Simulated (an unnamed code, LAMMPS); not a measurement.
# Site preference of Al in place of Hf in amorphous 88HfO2-12Y2O3 (mol %) (81 atoms), part 2 of 4

Aim: make Al in place of Hf at several sites of amorphous 88HfO2-12Y2O3 (mol %) (81 atoms), relax each, and compare their energies.

unnamed code; Kohn-Sham DFT, PBE, PAW (set soft_2), plane waves.

The cell: 22 Hf, 6 Y and 53 O. The quench rate of 50 K/ps far exceeds what a furnace or splat quench reaches. The starting topology of bonds comes from the classical model. The Brillouin zone is sampled at Γ only, in a cell whose shortest periodic width is 10 Å. Spin–orbit coupling is left out.

So far. Step 2 (Single point at the start): The r.m.s. force at the start is 0.44 eV/Å. Step 3 (Relaxation): The relaxation converged after 15 steps, 2.45 eV below its start, with a largest force component of 0.019 eV/Å.

### 4. Single point at the relaxed geometry

One more single point at the end of the walk gives the fuller output and checks the residual forces.

input.yaml

```yaml
crystal:
  lattice:
    - [10.4744, 0.0, 0.0]
    - [0.0, 10.4744, 0.0]
    - [0.0, 0.0, 10.4744]
  atoms:
    - { symbol: Hf, position: [0.2431, 0.80253, 0.58913] }
    - { symbol: Hf, position: [0.60195, 0.31605, 0.42076] }
    - { symbol: Hf, position: [0.72953, 0.56653, 0.26642] }
    - { symbol: Hf, position: [0.29534, 0.51761, 0.48342] }
    - { symbol: Hf, position: [0.00225, 0.35647, 0.32725] }
    - { symbol: Hf, position: [0.17351, 0.96791, 0.25548] }
    [... 69 atom lines left out ...]
    - { symbol: O, position: [0.33257, 0.27513, 0.05053] }
    - { symbol: O, position: [0.99668, 0.15304, 0.66436] }
    - { symbol: O, position: [0.31314, 0.59667, 0.29473] }
    - { symbol: O, position: [0.16492, 0.39211, 0.2029] }
    - { symbol: O, position: [0.4102, 0.01421, 0.94223] }
    - { symbol: O, position: [0.5364, 0.42652, 0.91358] }
kpoints:
  mp_grid: { grid: [1, 1, 1] }
hamiltonian:
  xc: pbe
scf:
  occupations: { method: fermi_dirac, width: 0.025 }
output:
  forces: true
  stress: true
  populations: true
  dos:
    method: { smearing: { sigma: 0.08 } }
    de: 0.1
    projected: { site_lists: { Hf: [Hf], O: [O], "Y": ["Y"] } }
  eigenvalues: true
  write_density: true
  write_potential: true
  volumetric_format: npy
```

Started as:

```bash
$ dft run input.yaml --threads 4 --pin off --max-ram 8192MiB --backend cpu --events-out ev --progress --plain --runs-dir out
```

Numbers of over 12 decimals in the logs are rounded to 6 here.

Output:

```text
[...]
Crystal: 81 atoms, lattice volume = 1149.178 Å³
Basis set: ecut = 420 eV, 22575 PW (Γ), exchange–correlation on 144×144×144 points (8 copies of the dense FFT grid, shifted against one another)
Bands: 574, of which v1, the nominal top of the filled ones, is band 478 counted from 1 (477 counted from 0)
Symmetry: 1 space group operations
[...]
k-points: 1
[...]
SCF iter   1: F=—  HF=-399173.503561 eV  |F-HF|=—  |Δ(HF+E_count)|=         —  Δρ=3.55e-3  dr2=1.67e-1  ethr=1.77e-3  ⟨swp⟩=5.0  Hψ=1787  notcnv=0  defer=62
[...]
SCF iter  11: F=-399173.500979 eV  HF=-399173.500979 eV  |F-HF|=2.82e-8  |Δ(HF+E_count)|=   5.29e-8  Δρ=2.33e-6  dr2=5.90e-8  ethr=1.05e-11  ⟨swp⟩=15.0  Hψ=4468  notcnv=0
SCF 1 converged in 11 iterations: F = -399173.500979 eV  dr2 = 5.90e-8
[...]
SCF converged after 11 iterations
Free energy (F): -399173.500979 eV
[...]
Internal energy: -399173.500979 eV  (E = F + TS)
E sigma→0 (E₀):  -399173.500979 eV
Fermi energy:    12.170112 eV
[...]
--- Forces (eV/Å), atoms counted from 1 ---
  atom   1  Hf    -0.00440597    -0.00127041    -0.00348727
  atom   2  Hf     0.00547452     0.00146027    -0.00251732
  atom   3  Hf     0.01150260    -0.00681063     0.00684389
  atom   4  Hf    -0.00340957     0.01666969     0.00849245
  atom   5  Hf    -0.00674111    -0.00922369    -0.00538663
  atom   6  Hf     0.00224308    -0.01791188    -0.00903033
  atom   7  Hf     0.00012472    -0.00163517     0.00636545
  atom   8  Hf    -0.00040813    -0.01262960     0.00793176
  atom   9  Hf     0.00274451    -0.01589206     0.00322682
  atom  10  Hf     0.01776802    -0.01793180     0.00680387
  atom  11  Hf    -0.01124748    -0.00517676     0.01103860
  atom  12  Hf     0.00072287     0.00250104    -0.00356836
  atom  13  Hf     0.00068453    -0.00498102    -0.00251025
  atom  14  Hf     0.00620825     0.00783961     0.00912627
[...]
atom  80  O     -0.00360990     0.00128957    -0.00197006
  atom  81  O     -0.00211036    -0.00021018     0.00452110
  max |Σ_I F_I| component: 2.71e-5 eV/Å
--- Stress (GPa, compression-positive) ---
       -5.837046       0.544737       0.262255
        0.544737      -7.984656       1.384705
        0.262255       1.384705      -4.621202
  P = ⅓ Tr σ = -6.1476 GPa (-61.476 kbar)
--- Band table (eV) ---
[...]
--- Löwdin populations: 81 sites ---
  site symbol       q [e]
     0     Hf     24.5322
     1     Hf     24.5329
     2     Hf     24.6118
[...]
80      O      6.7048
  spilling = 0.002812 (of n_electrons = 956.000000)
```

Run time: 39 s. Hardware: 4 threads of Arm Neoverse V2, shared host; peak memory 2 GiB; 2.5 min of CPU time.

The run gave:

```
free energy                                      : -399173.5010 eV
free energy per atom                             : -4928.0679 eV/atom
SCF cycles                                       : 11
pressure                                         : -6.148 GPa
r.m.s. force component                           : 0.00645 eV/Å
longest force                                    : 0.02969 eV/Å
Fermi energy                                     : 12.17 eV
gap (highest filled to lowest empty level) : 3.933 eV
spilling of the projection                       : 0.002812
```

### 5. Al on a site of Hf, site Hf21

The site has 4 bonded neighbours (O4) at 2.01 Å on average, by cutoffs that count no bonds between two metal atoms or like ions. The change is made in the relaxed cell and the atoms are relaxed again, with spin allowed.

input.yaml

```yaml
crystal:
  lattice:
    - [10.4744, 0.0, 0.0]
    - [0.0, 10.4744, 0.0]
    - [0.0, 0.0, 10.4744]
  atoms:
    [... atom lines 1 to 17 left out ...]
    - { symbol: Hf, position: [0.97216, 0.71264, 0.42391] }
    - { symbol: Hf, position: [0.9243, 0.98998, 0.63721] }
    - { symbol: Hf, position: [0.60406, 0.99288, 0.56298] }
    - { symbol: Al, position: [0.73723, 0.92766, 0.22443], spin: 0.6 }
    - { symbol: Hf, position: [0.04179, 0.60257, 0.84835] }
    - { symbol: "Y", position: [0.4188, 0.4604, 0.16479] }
    - { symbol: "Y", position: [0.33363, 0.41255, 0.85805] }
    [... atom lines 25 to 81 left out ...]
magnetization:
  spin_polarized: true
kpoints:
  mp_grid: { grid: [1, 1, 1] }
hamiltonian:
  xc: pbe
scf:
  occupations: { method: fermi_dirac, width: 0.025 }
  lower_state_search: "off"
output:
  forces: true
  eigenvalues: true
relax:
  f_tol: 0.05
  max_steps: 90
```

Output:

```text
[...]
Crystal: 81 atoms, lattice volume = 1149.178 Å³
Basis set: ecut = 420 eV, 22575 PW (Γ), exchange–correlation on 144×144×144 points (8 copies of the dense FFT grid, shifted against one another)
Bands: 562, of which v1, the nominal top of the filled ones, is band 467 counted from 1 (466 counted from 0)
Symmetry: 1 space group operations
[...]
k-points: 1
[...]
Starting moments: Σ|m| = 3 μB on 5 of 81 sites
[...]
SCF iter   1: F=—  HF=-384014.290799 eV  |F-HF|=—  |Δ(HF+E_count)|=         —  Δρ=4.49e-2 (↑4.49e-2 ↓4.33e-2)  dr2=1.26e2  dr2_m=5.64e-1  M=1.000 μB ∫|m|=1.881 μB  β_m=0.30  ethr=3.10e-3  ⟨swp⟩=6.0  Hψ=3474  notcnv=0  defer=122
[...]
spin=Collinear: Resta preconditioning applied to the charge; magnetization (m = ρ↑ − ρ↓) channel mixes plain (no charge-response kernel on spin).
SCF iter   2: F=—  HF=-383995.307944 eV  |F-HF|=—  |Δ(HF+E_count)|=    1.90e1  Δρ=2.91e-2 (↑2.52e-2 ↓2.91e-2)  dr2=4.21e1  dr2_m=6.87e-1  M=1.000 μB ∫|m|=1.418 μB  β_m=0.30  ethr=3.10e-3  ⟨swp⟩=2.0  Hψ=1937  notcnv=0  defer=170
[...]
SCF iter  14: F=—  HF=-383984.456238 eV  |F-HF|=—  |Δ(HF+E_count)|=   4.92e-3  Δρ=1.16e-3 (↑4.24e-4 ↓1.16e-3)  dr2=2.07e-2  dr2_m=4.28e-3  M=0.959 μB ∫|m|=1.105 μB  β_m=0.30  ethr=3.39e-6  ⟨swp⟩=2.0  Hψ=1575  notcnv=0  defer=177
[...]
spin-set hold released at iteration 14 (site moments contracting): the magnetisation degrees of freedom join the quasi-Newton model from the next iteration; the mixer history was flushed
SCF iter  15: F=—  HF=-383984.457673 eV  |F-HF|=—  |Δ(HF+E_count)|=   1.44e-3  Δρ=1.25e-3 (↑4.38e-4 ↓1.25e-3)  dr2=3.07e-2  dr2_m=3.78e-3  M=0.973 μB ∫|m|=1.115 μB  β_m=0.24  ethr=2.22e-6  ⟨swp⟩=2.0  Hψ=1580  notcnv=0  defer=177
[...]
SCF iter  26: F=-383984.459080 eV  HF=-383984.459080 eV  |F-HF|=1.23e-7  |Δ(HF+E_count)|=   6.10e-8  Δρ=4.90e-6 (↑2.80e-6 ↓4.90e-6)  dr2=5.92e-7  dr2_m=7.38e-8  M=0.971 μB ∫|m|=1.118 μB  ethr=4.62e-10  ⟨swp⟩=2.0  Hψ=2491  notcnv=0
SCF 1 converged in 26 iterations: F = -383984.459080 eV  dr2 = 5.92e-7
[...]
relax step   1: F+E_penalty+E_count = -383984.45908032 eV  Δ(F+E_penalty+E_count) = +0.000e0 eV  max|allowed force component| = 2.175e0 eV/Å  Δτ_max = 0.0000 Å  (26 SCF iters, dr2 threshold 6.25e-5 eV, accepted)
[... from here on, the SCF cycles and remarks between the steps are left out ...]
relax step   2: F+E_penalty+E_count = -383985.12938017 eV  Δ(F+E_penalty+E_count) = -6.703e-1 eV  max|allowed force component| = 1.293e0 eV/Å  Δτ_max = 0.1644 Å  (19 SCF iters, dr2 threshold 1.00e-4 eV, accepted)
relax step   3: F+E_penalty+E_count = -383985.45010080 eV  Δ(F+E_penalty+E_count) = -3.207e-1 eV  max|allowed force component| = 8.672e-1 eV/Å  Δτ_max = 0.1737 Å  (18 SCF iters, dr2 threshold 1.00e-4 eV, accepted)
relax step   4: F+E_penalty+E_count = -383985.10735071 eV  Δ(F+E_penalty+E_count) = +3.428e-1 eV  max|allowed force component| = 1.187e0 eV/Å  Δτ_max = 0.2000 Å  (15 SCF iters, dr2 threshold 1.00e-4 eV, rejected (line search))
relax step   5: F+E_penalty+E_count = -383985.64209926 eV  Δ(F+E_penalty+E_count) = -1.920e-1 eV  max|allowed force component| = 3.570e-1 eV/Å  Δτ_max = 0.1000 Å  (21 SCF iters, accepted)
relax step   6: F+E_penalty+E_count = -383985.68544616 eV  Δ(F+E_penalty+E_count) = -4.335e-2 eV  max|allowed force component| = 2.277e-1 eV/Å  Δτ_max = 0.0807 Å  (14 SCF iters, dr2 threshold 2.16e-5 eV, accepted)
relax step   7: F+E_penalty+E_count = -383985.69723423 eV  Δ(F+E_penalty+E_count) = -1.179e-2 eV  max|allowed force component| = 1.142e-1 eV/Å  Δτ_max = 0.0455 Å  (12 SCF iters, dr2 threshold 8.79e-6 eV, accepted)
relax step   8: F+E_penalty+E_count = -383985.66882097 eV  Δ(F+E_penalty+E_count) = +2.841e-2 eV  max|allowed force component| = 2.438e-1 eV/Å  Δτ_max = 0.2000 Å  (15 SCF iters, dr2 threshold 3.28e-6 eV, rejected (line search))
relax step   9: F+E_penalty+E_count = -383985.70940760 eV  Δ(F+E_penalty+E_count) = -1.217e-2 eV  max|allowed force component| = 1.004e-1 eV/Å  Δτ_max = 0.0957 Å  (22 SCF iters, accepted)
relax step  10: F+E_penalty+E_count = -383985.71258641 eV  Δ(F+E_penalty+E_count) = -3.179e-3 eV  max|allowed force component| = 8.397e-2 eV/Å  Δτ_max = 0.0178 Å  (13 SCF iters, dr2 threshold 2.53e-6 eV, accepted)
relax step  11: F+E_penalty+E_count = -383985.71706812 eV  Δ(F+E_penalty+E_count) = -4.482e-3 eV  max|allowed force component| = 6.086e-2 eV/Å  Δτ_max = 0.0141 Å  (12 SCF iters, dr2 threshold 4.93e-6 eV, accepted)
relax step  12: F+E_penalty+E_count = -383985.71636931 eV  Δ(F+E_penalty+E_count) = +6.988e-4 eV  max|allowed force component| = 2.326e-1 eV/Å  Δτ_max = 0.0638 Å  (15 SCF iters, rejected (line search))
relax step  13: F+E_penalty+E_count = -383985.72312491 eV  Δ(F+E_penalty+E_count) = -6.057e-3 eV  max|allowed force component| = 6.402e-2 eV/Å  Δτ_max = 0.0268 Å  (18 SCF iters, accepted)
relax step  14: F+E_penalty+E_count = -383985.71923145 eV  Δ(F+E_penalty+E_count) = +3.893e-3 eV  max|allowed force component| = 2.023e-1 eV/Å  Δτ_max = 0.0559 Å  (15 SCF iters, rejected (line search))
relax step  15: F+E_penalty+E_count = -383985.72637162 eV  Δ(F+E_penalty+E_count) = -3.247e-3 eV  max|allowed force component| = 4.988e-2 eV/Å  Δτ_max = 0.0280 Å  (17 SCF iters, accepted)
SCF converged after 17 iterations
Magnetization: 0.9607 μB (466.9803 up, 466.0197 down)
Absolute magnetization: 1.1159 μB (∫|ρ↑−ρ↓|, with the PAW one-centre terms)
[...]
Per-site moments (μB) at R_I (Å): [(-0.000102768, 0.828071), (-0.000409469, 0.833011), (-0.00438525, 0.823000), (-7.996821432998226e-5, 0.849152), (-0.0001537, [...]
Free energy (F): -383985.726372 eV
[...]
Internal energy: -383985.709431 eV  (E = F + TS)
E sigma→0 (E₀):  -383985.717901 eV
Entropy (-TS):   -0.016941 eV (-0.209 meV/atom)
Fermi energy:    9.980954 eV
[...]
--- Forces (eV/Å), atoms counted from 1 ---
  atom   1  Hf     0.00208517    -0.01052593    -0.01794369
  atom   2  Hf    -0.00858228    -0.01745683     0.00400093
  atom   3  Hf     0.04987793     0.00172722    -0.00804642
  atom   4  Hf    -0.00313884    -0.00322890     0.00566736
  atom   5  Hf    -0.00082425     0.00476389     0.00995227
  atom   6  Hf     0.00442905     0.00273286     0.01046842
  atom   7  Hf     0.00083193     0.00975831    -0.00648897
  atom   8  Hf    -0.00799528    -0.00143393    -0.01137683
  atom   9  Hf     0.00775752    -0.02099370    -0.01990855
  atom  10  Hf     0.02011283     0.00448970    -0.00910049
  atom  11  Hf     0.02682647     0.02307498    -0.00446447
  atom  12  Hf     0.00948715    -0.00819540     0.00318823
  atom  13  Hf    -0.00121236     0.00769211     0.00454358
  atom  14  Hf    -0.00021866    -0.02129981     0.00250196
[...]
atom  80  O      0.00048366    -0.00273419    -0.00838177
  atom  81  O      0.00954550     0.01132890    -0.00094149
  max |Σ_I F_I| component: 2.03e-5 eV/Å
--- Band table (eV) ---
[...]
--- Relaxed structure (15 steps of the walk, 11 accepted, 0 SCFs on fresh bases) ---
  F+E_penalty+E_count = -383985.72637162 eV   max|allowed force component| = 4.988e-2 eV/Å
  atoms:
    - { symbol: Hf, position: [0.245587, 0.800596, 0.586374] }
    - { symbol: Hf, position: [0.601046, 0.319605, 0.421594] }
    - { symbol: Hf, position: [0.737541, 0.575111, 0.262149] }
    - { symbol: Hf, position: [0.292977, 0.517015, 0.478783] }
[...]
- { symbol: O, position: [0.535846, 0.426706, 0.923379] }
```

Elapsed: 18 min, on 4 threads; peak memory 3.3 GiB; 70 min of CPU time.

The relaxation converged after 15 steps, 1.27 eV below its start, with a largest force component of 0.050 eV/Å.

A closer look about the Al atom, after relaxation: 10 atoms, nearest first, numbered in the order of the input, with positions taken from that point.

```csv
atom,x,y,z,distance (Å),bonds,moment (μB)
Al21,0.00,0.00,0.00,0.00,4,0.00
O34,0.84,-0.14,-1.57,1.78,3,0.00
O59,0.34,1.72,0.39,1.80,2,0.00
O70,-1.78,0.24,-0.42,1.85,4,0.01
O30,0.46,-1.58,0.90,1.87,3,0.00
O62,-1.84,-0.79,2.59,3.27,3,0.00
Y28,-0.69,-0.02,-3.28,3.35,8,0.00
Hf12,0.15,3.41,-0.49,3.45,6,0.00
Y25,-3.15,-1.28,0.83,3.50,7,0.00
O40,3.25,-1.08,0.80,3.52,3,0.00
```

The column of bonds counts only the pairs O-Hf within 2.82 Å, O-Y within 3.23 Å, O-Al within 2.27 Å; other neighbours, such as metal atoms beside each other in a compound, aren't counted, and periodic images can show an atom twice.

The largest move is 0.36 Å, by Hf12.

### 6. Al on a site of Hf, site Hf5

The site has 7 bonded neighbours (O7) at 2.25 Å on average. 

input.yaml, the sections that differ from step 5:

```yaml
crystal:
  lattice:
    - [10.4744, 0.0, 0.0]
    - [0.0, 10.4744, 0.0]
    - [0.0, 0.0, 10.4744]
  atoms:
    [... atom lines 1 to 1 left out ...]
    - { symbol: Hf, position: [0.60195, 0.31605, 0.42076] }
    - { symbol: Hf, position: [0.72953, 0.56653, 0.26642] }
    - { symbol: Hf, position: [0.29534, 0.51761, 0.48342] }
    - { symbol: Al, position: [0.00225, 0.35647, 0.32725], spin: 0.6 }
    - { symbol: Hf, position: [0.17351, 0.96791, 0.25548] }
    - { symbol: Hf, position: [0.30165, 0.19284, 0.42012] }
    - { symbol: Hf, position: [0.10066, 0.31221, 0.63757] }
    [... atom lines 9 to 81 left out ...]
# magnetization, kpoints, hamiltonian, scf, output, relax: as in step 5
```

Output:

```text
[...]
Crystal: 81 atoms, lattice volume = 1149.178 Å³
Basis set: ecut = 420 eV, 22575 PW (Γ), exchange–correlation on 144×144×144 points (8 copies of the dense FFT grid, shifted against one another)
Bands: 563, of which v1, the nominal top of the filled ones, is band 467 counted from 1 (466 counted from 0)
Symmetry: 1 space group operations
[...]
k-points: 1
[...]
Starting moments: Σ|m| = 4.8 μB on 8 of 81 sites
[...]
SCF iter   1: F=—  HF=-384013.048211 eV  |F-HF|=—  |Δ(HF+E_count)|=         —  Δρ=4.64e-2 (↑4.64e-2 ↓4.25e-2)  dr2=1.20e2  dr2_m=1.12e0  M=1.000 μB ∫|m|=2.375 μB  β_m=0.30  ethr=3.10e-3  ⟨swp⟩=6.0  Hψ=3524  notcnv=0  defer=117
[...]
SCF iter   3: F=—  HF=-383987.168315 eV  |F-HF|=—  |Δ(HF+E_count)|=    7.26e0  Δρ=2.17e-2 (↑1.60e-2 ↓2.17e-2)  dr2=1.88e1  dr2_m=6.40e-1  M=1.000 μB ∫|m|=1.611 μB  β_m=0.30  ethr=3.10e-3  ⟨swp⟩=2.0  Hψ=1974  notcnv=0  defer=180
[...]
SCF iter   8: F=—  HF=-383983.824361 eV  |F-HF|=—  |Δ(HF+E_count)|=   1.35e-1  Δρ=6.56e-3 (↑2.80e-3 ↓6.56e-3)  dr2=9.78e-1  dr2_m=1.17e-1  M=0.966 μB ∫|m|=1.244 μB  β_m=0.30  ethr=4.88e-5  ⟨swp⟩=3.5  Hψ=2043  notcnv=0  defer=178
[...]
SCF iter  10: F=—  HF=-383983.791277 eV  |F-HF|=—  |Δ(HF+E_count)|=   8.29e-2  Δρ=2.19e-3 (↑1.52e-3 ↓2.19e-3)  dr2=7.62e-2  dr2_m=2.59e-2  M=0.977 μB ∫|m|=1.210 μB  β_m=0.22  ethr=4.88e-5  ⟨swp⟩=2.5  Hψ=1620  notcnv=0  defer=178
[...]
SCF iter  19: F=-383983.835569 eV  HF=-383983.835580 eV  |F-HF|=1.18e-5  |Δ(HF+E_count)|=   1.25e-5  Δρ=3.29e-5 (↑8.19e-6 ↓3.29e-5)  dr2=2.03e-5  dr2_m=2.91e-6  M=0.967 μB ∫|m|=1.129 μB  β_m=0.73  ethr=6.70e-9  ⟨swp⟩=11.5  Hψ=5012  notcnv=0
SCF iter  20: F=-383983.835581 eV  HF=-383983.835583 eV  |F-HF|=1.47e-6  |Δ(HF+E_count)|=   2.44e-6  Δρ=1.10e-5 (↑7.27e-6 ↓1.10e-5)  dr2=4.00e-6  dr2_m=2.06e-7  M=0.967 μB ∫|m|=1.129 μB  ethr=2.18e-9  ⟨swp⟩=2.0  Hψ=2875  notcnv=0
SCF 1 converged in 20 iterations: F = -383983.835581 eV  dr2 = 4.00e-6
[...]
relax step   1: F+E_penalty+E_count = -383983.83558138 eV  Δ(F+E_penalty+E_count) = +0.000e0 eV  max|allowed force component| = 1.688e0 eV/Å  Δτ_max = 0.0000 Å  (20 SCF iters, dr2 threshold 6.25e-5 eV, accepted)
[... from here on, the SCF cycles and remarks between the steps are left out ...]
relax step   2: F+E_penalty+E_count = -383984.21366366 eV  Δ(F+E_penalty+E_count) = -3.781e-1 eV  max|allowed force component| = 1.039e0 eV/Å  Δτ_max = 0.1358 Å  (17 SCF iters, dr2 threshold 1.00e-4 eV, accepted)
relax step   3: F+E_penalty+E_count = -383984.50249844 eV  Δ(F+E_penalty+E_count) = -2.888e-1 eV  max|allowed force component| = 5.744e-1 eV/Å  Δτ_max = 0.0943 Å  (17 SCF iters, dr2 threshold 6.75e-5 eV, accepted)
relax step   4: F+E_penalty+E_count = -383984.70754366 eV  Δ(F+E_penalty+E_count) = -2.050e-1 eV  max|allowed force component| = 5.083e-1 eV/Å  Δτ_max = 0.1363 Å  (16 SCF iters, dr2 threshold 1.00e-4 eV, accepted)
relax step   5: F+E_penalty+E_count = -383984.82108457 eV  Δ(F+E_penalty+E_count) = -1.135e-1 eV  max|allowed force component| = 7.314e-1 eV/Å  Δτ_max = 0.1146 Å  (18 SCF iters, dr2 threshold 7.89e-5 eV, accepted)
relax step   6: F+E_penalty+E_count = -383984.86115272 eV  Δ(F+E_penalty+E_count) = -4.007e-2 eV  max|allowed force component| = 1.548e-1 eV/Å  Δτ_max = 0.0494 Å  (12 SCF iters, dr2 threshold 1.00e-4 eV, accepted)
relax step   7: F+E_penalty+E_count = -383984.84862996 eV  Δ(F+E_penalty+E_count) = +1.252e-2 eV  max|allowed force component| = 3.512e-1 eV/Å  Δτ_max = 0.1998 Å  (19 SCF iters, rejected (line search))
relax step   8: F+E_penalty+E_count = -383984.88204585 eV  Δ(F+E_penalty+E_count) = -2.089e-2 eV  max|allowed force component| = 1.198e-1 eV/Å  Δτ_max = 0.0775 Å  (20 SCF iters, accepted)
relax step   9: F+E_penalty+E_count = -383984.82812747 eV  Δ(F+E_penalty+E_count) = +5.392e-2 eV  max|allowed force component| = 3.475e-1 eV/Å  Δτ_max = 0.1000 Å  (18 SCF iters, rejected (line search))
relax step  10: F+E_penalty+E_count = -383984.89115893 eV  Δ(F+E_penalty+E_count) = -9.113e-3 eV  max|allowed force component| = 1.029e-1 eV/Å  Δτ_max = 0.0500 Å  (19 SCF iters, accepted)
relax step  11: F+E_penalty+E_count = -383984.88554496 eV  Δ(F+E_penalty+E_count) = +5.614e-3 eV  max|allowed force component| = 1.640e-1 eV/Å  Δτ_max = 0.0500 Å  (14 SCF iters, dr2 threshold 6.34e-6 eV, rejected (line search))
relax step  12: F+E_penalty+E_count = -383984.89572032 eV  Δ(F+E_penalty+E_count) = -4.561e-3 eV  max|allowed force component| = 2.339e-2 eV/Å  Δτ_max = 0.0154 Å  (14 SCF iters, accepted)
SCF converged after 14 iterations
Magnetization: 0.9861 μB (466.9931 up, 466.0069 down)
Absolute magnetization: 1.1389 μB (∫|ρ↑−ρ↓|, with the PAW one-centre terms)
[...]
Per-site moments (μB) at R_I (Å): [(-0.00011295, 0.827090), (-0.000167622, 0.831998), (-0.00218348, 0.827400), (-8.995887029632258e-5, 0.838433), (-9.15827318014998e-5, [...]
Free energy (F): -383984.895720 eV
[...]
Internal energy: -383984.867675 eV  (E = F + TS)
E sigma→0 (E₀):  -383984.881697 eV
Entropy (-TS):   -0.028046 eV (-0.346 meV/atom)
Fermi energy:    9.946624 eV
[...]
Σ components = -383984.895720   (vs F -383984.895720, Δ=0.00e0)
--- Forces (eV/Å), atoms counted from 1 ---
  atom   1  Hf    -0.01765045    -0.00077946    -0.00001640
  atom   2  Hf    -0.01099094    -0.01490440    -0.00173722
  atom   3  Hf     0.00990519     0.00160718     0.01119787
  atom   4  Hf    -0.02283291    -0.01891985     0.02338849
[...]
atom  81  O      0.00658000     0.00269713    -0.00852089
  max |Σ_I F_I| component: 5.30e-5 eV/Å
--- Band table (eV) ---
[...]
--- Relaxed structure (12 steps of the walk, 9 accepted, 0 SCFs on fresh bases) ---
  F+E_penalty+E_count = -383984.89572032 eV   max|allowed force component| = 2.339e-2 eV/Å
  atoms:
    - { symbol: Hf, position: [0.241413, 0.800683, 0.585867] }
    - { symbol: Hf, position: [0.594170, 0.317638, 0.420983] }
    - { symbol: Hf, position: [0.731114, 0.564273, 0.264958] }
    - { symbol: Hf, position: [0.295753, 0.517464, 0.480294] }
[...]
- { symbol: O, position: [0.536262, 0.426671, 0.911213] }
```

The job ended after 14 min (4 threads; peak memory 3.3 GiB).

The relaxation converged after 12 steps, 1.06 eV below its start, with a largest force component of 0.023 eV/Å.

### 7. Al on a site of Hf, site Hf18

The site has 6 bonded neighbours (O6) at 2.14 Å on average. 

Input and log are left out; they have the form of those shown for this kind of step.

Wall time 18 min (4 threads of Arm Neoverse V2, shared host); peak memory 3.4 GiB.

The relaxation was stopped at its limit after 19 steps, 1.01 eV below its start, with a largest force component of 0.094 eV/Å.

[end of part 2 of 4]

[Logs are printed without paths, hosts, clocks, repeated set-up lines and the standing remarks that a program may print on its own settings, such as how far it seeks lower states.]

[Hosts, paths, dates, database ids (printed as entryN), source tags and the programs' standing remarks are cut or masked in the printed files.]
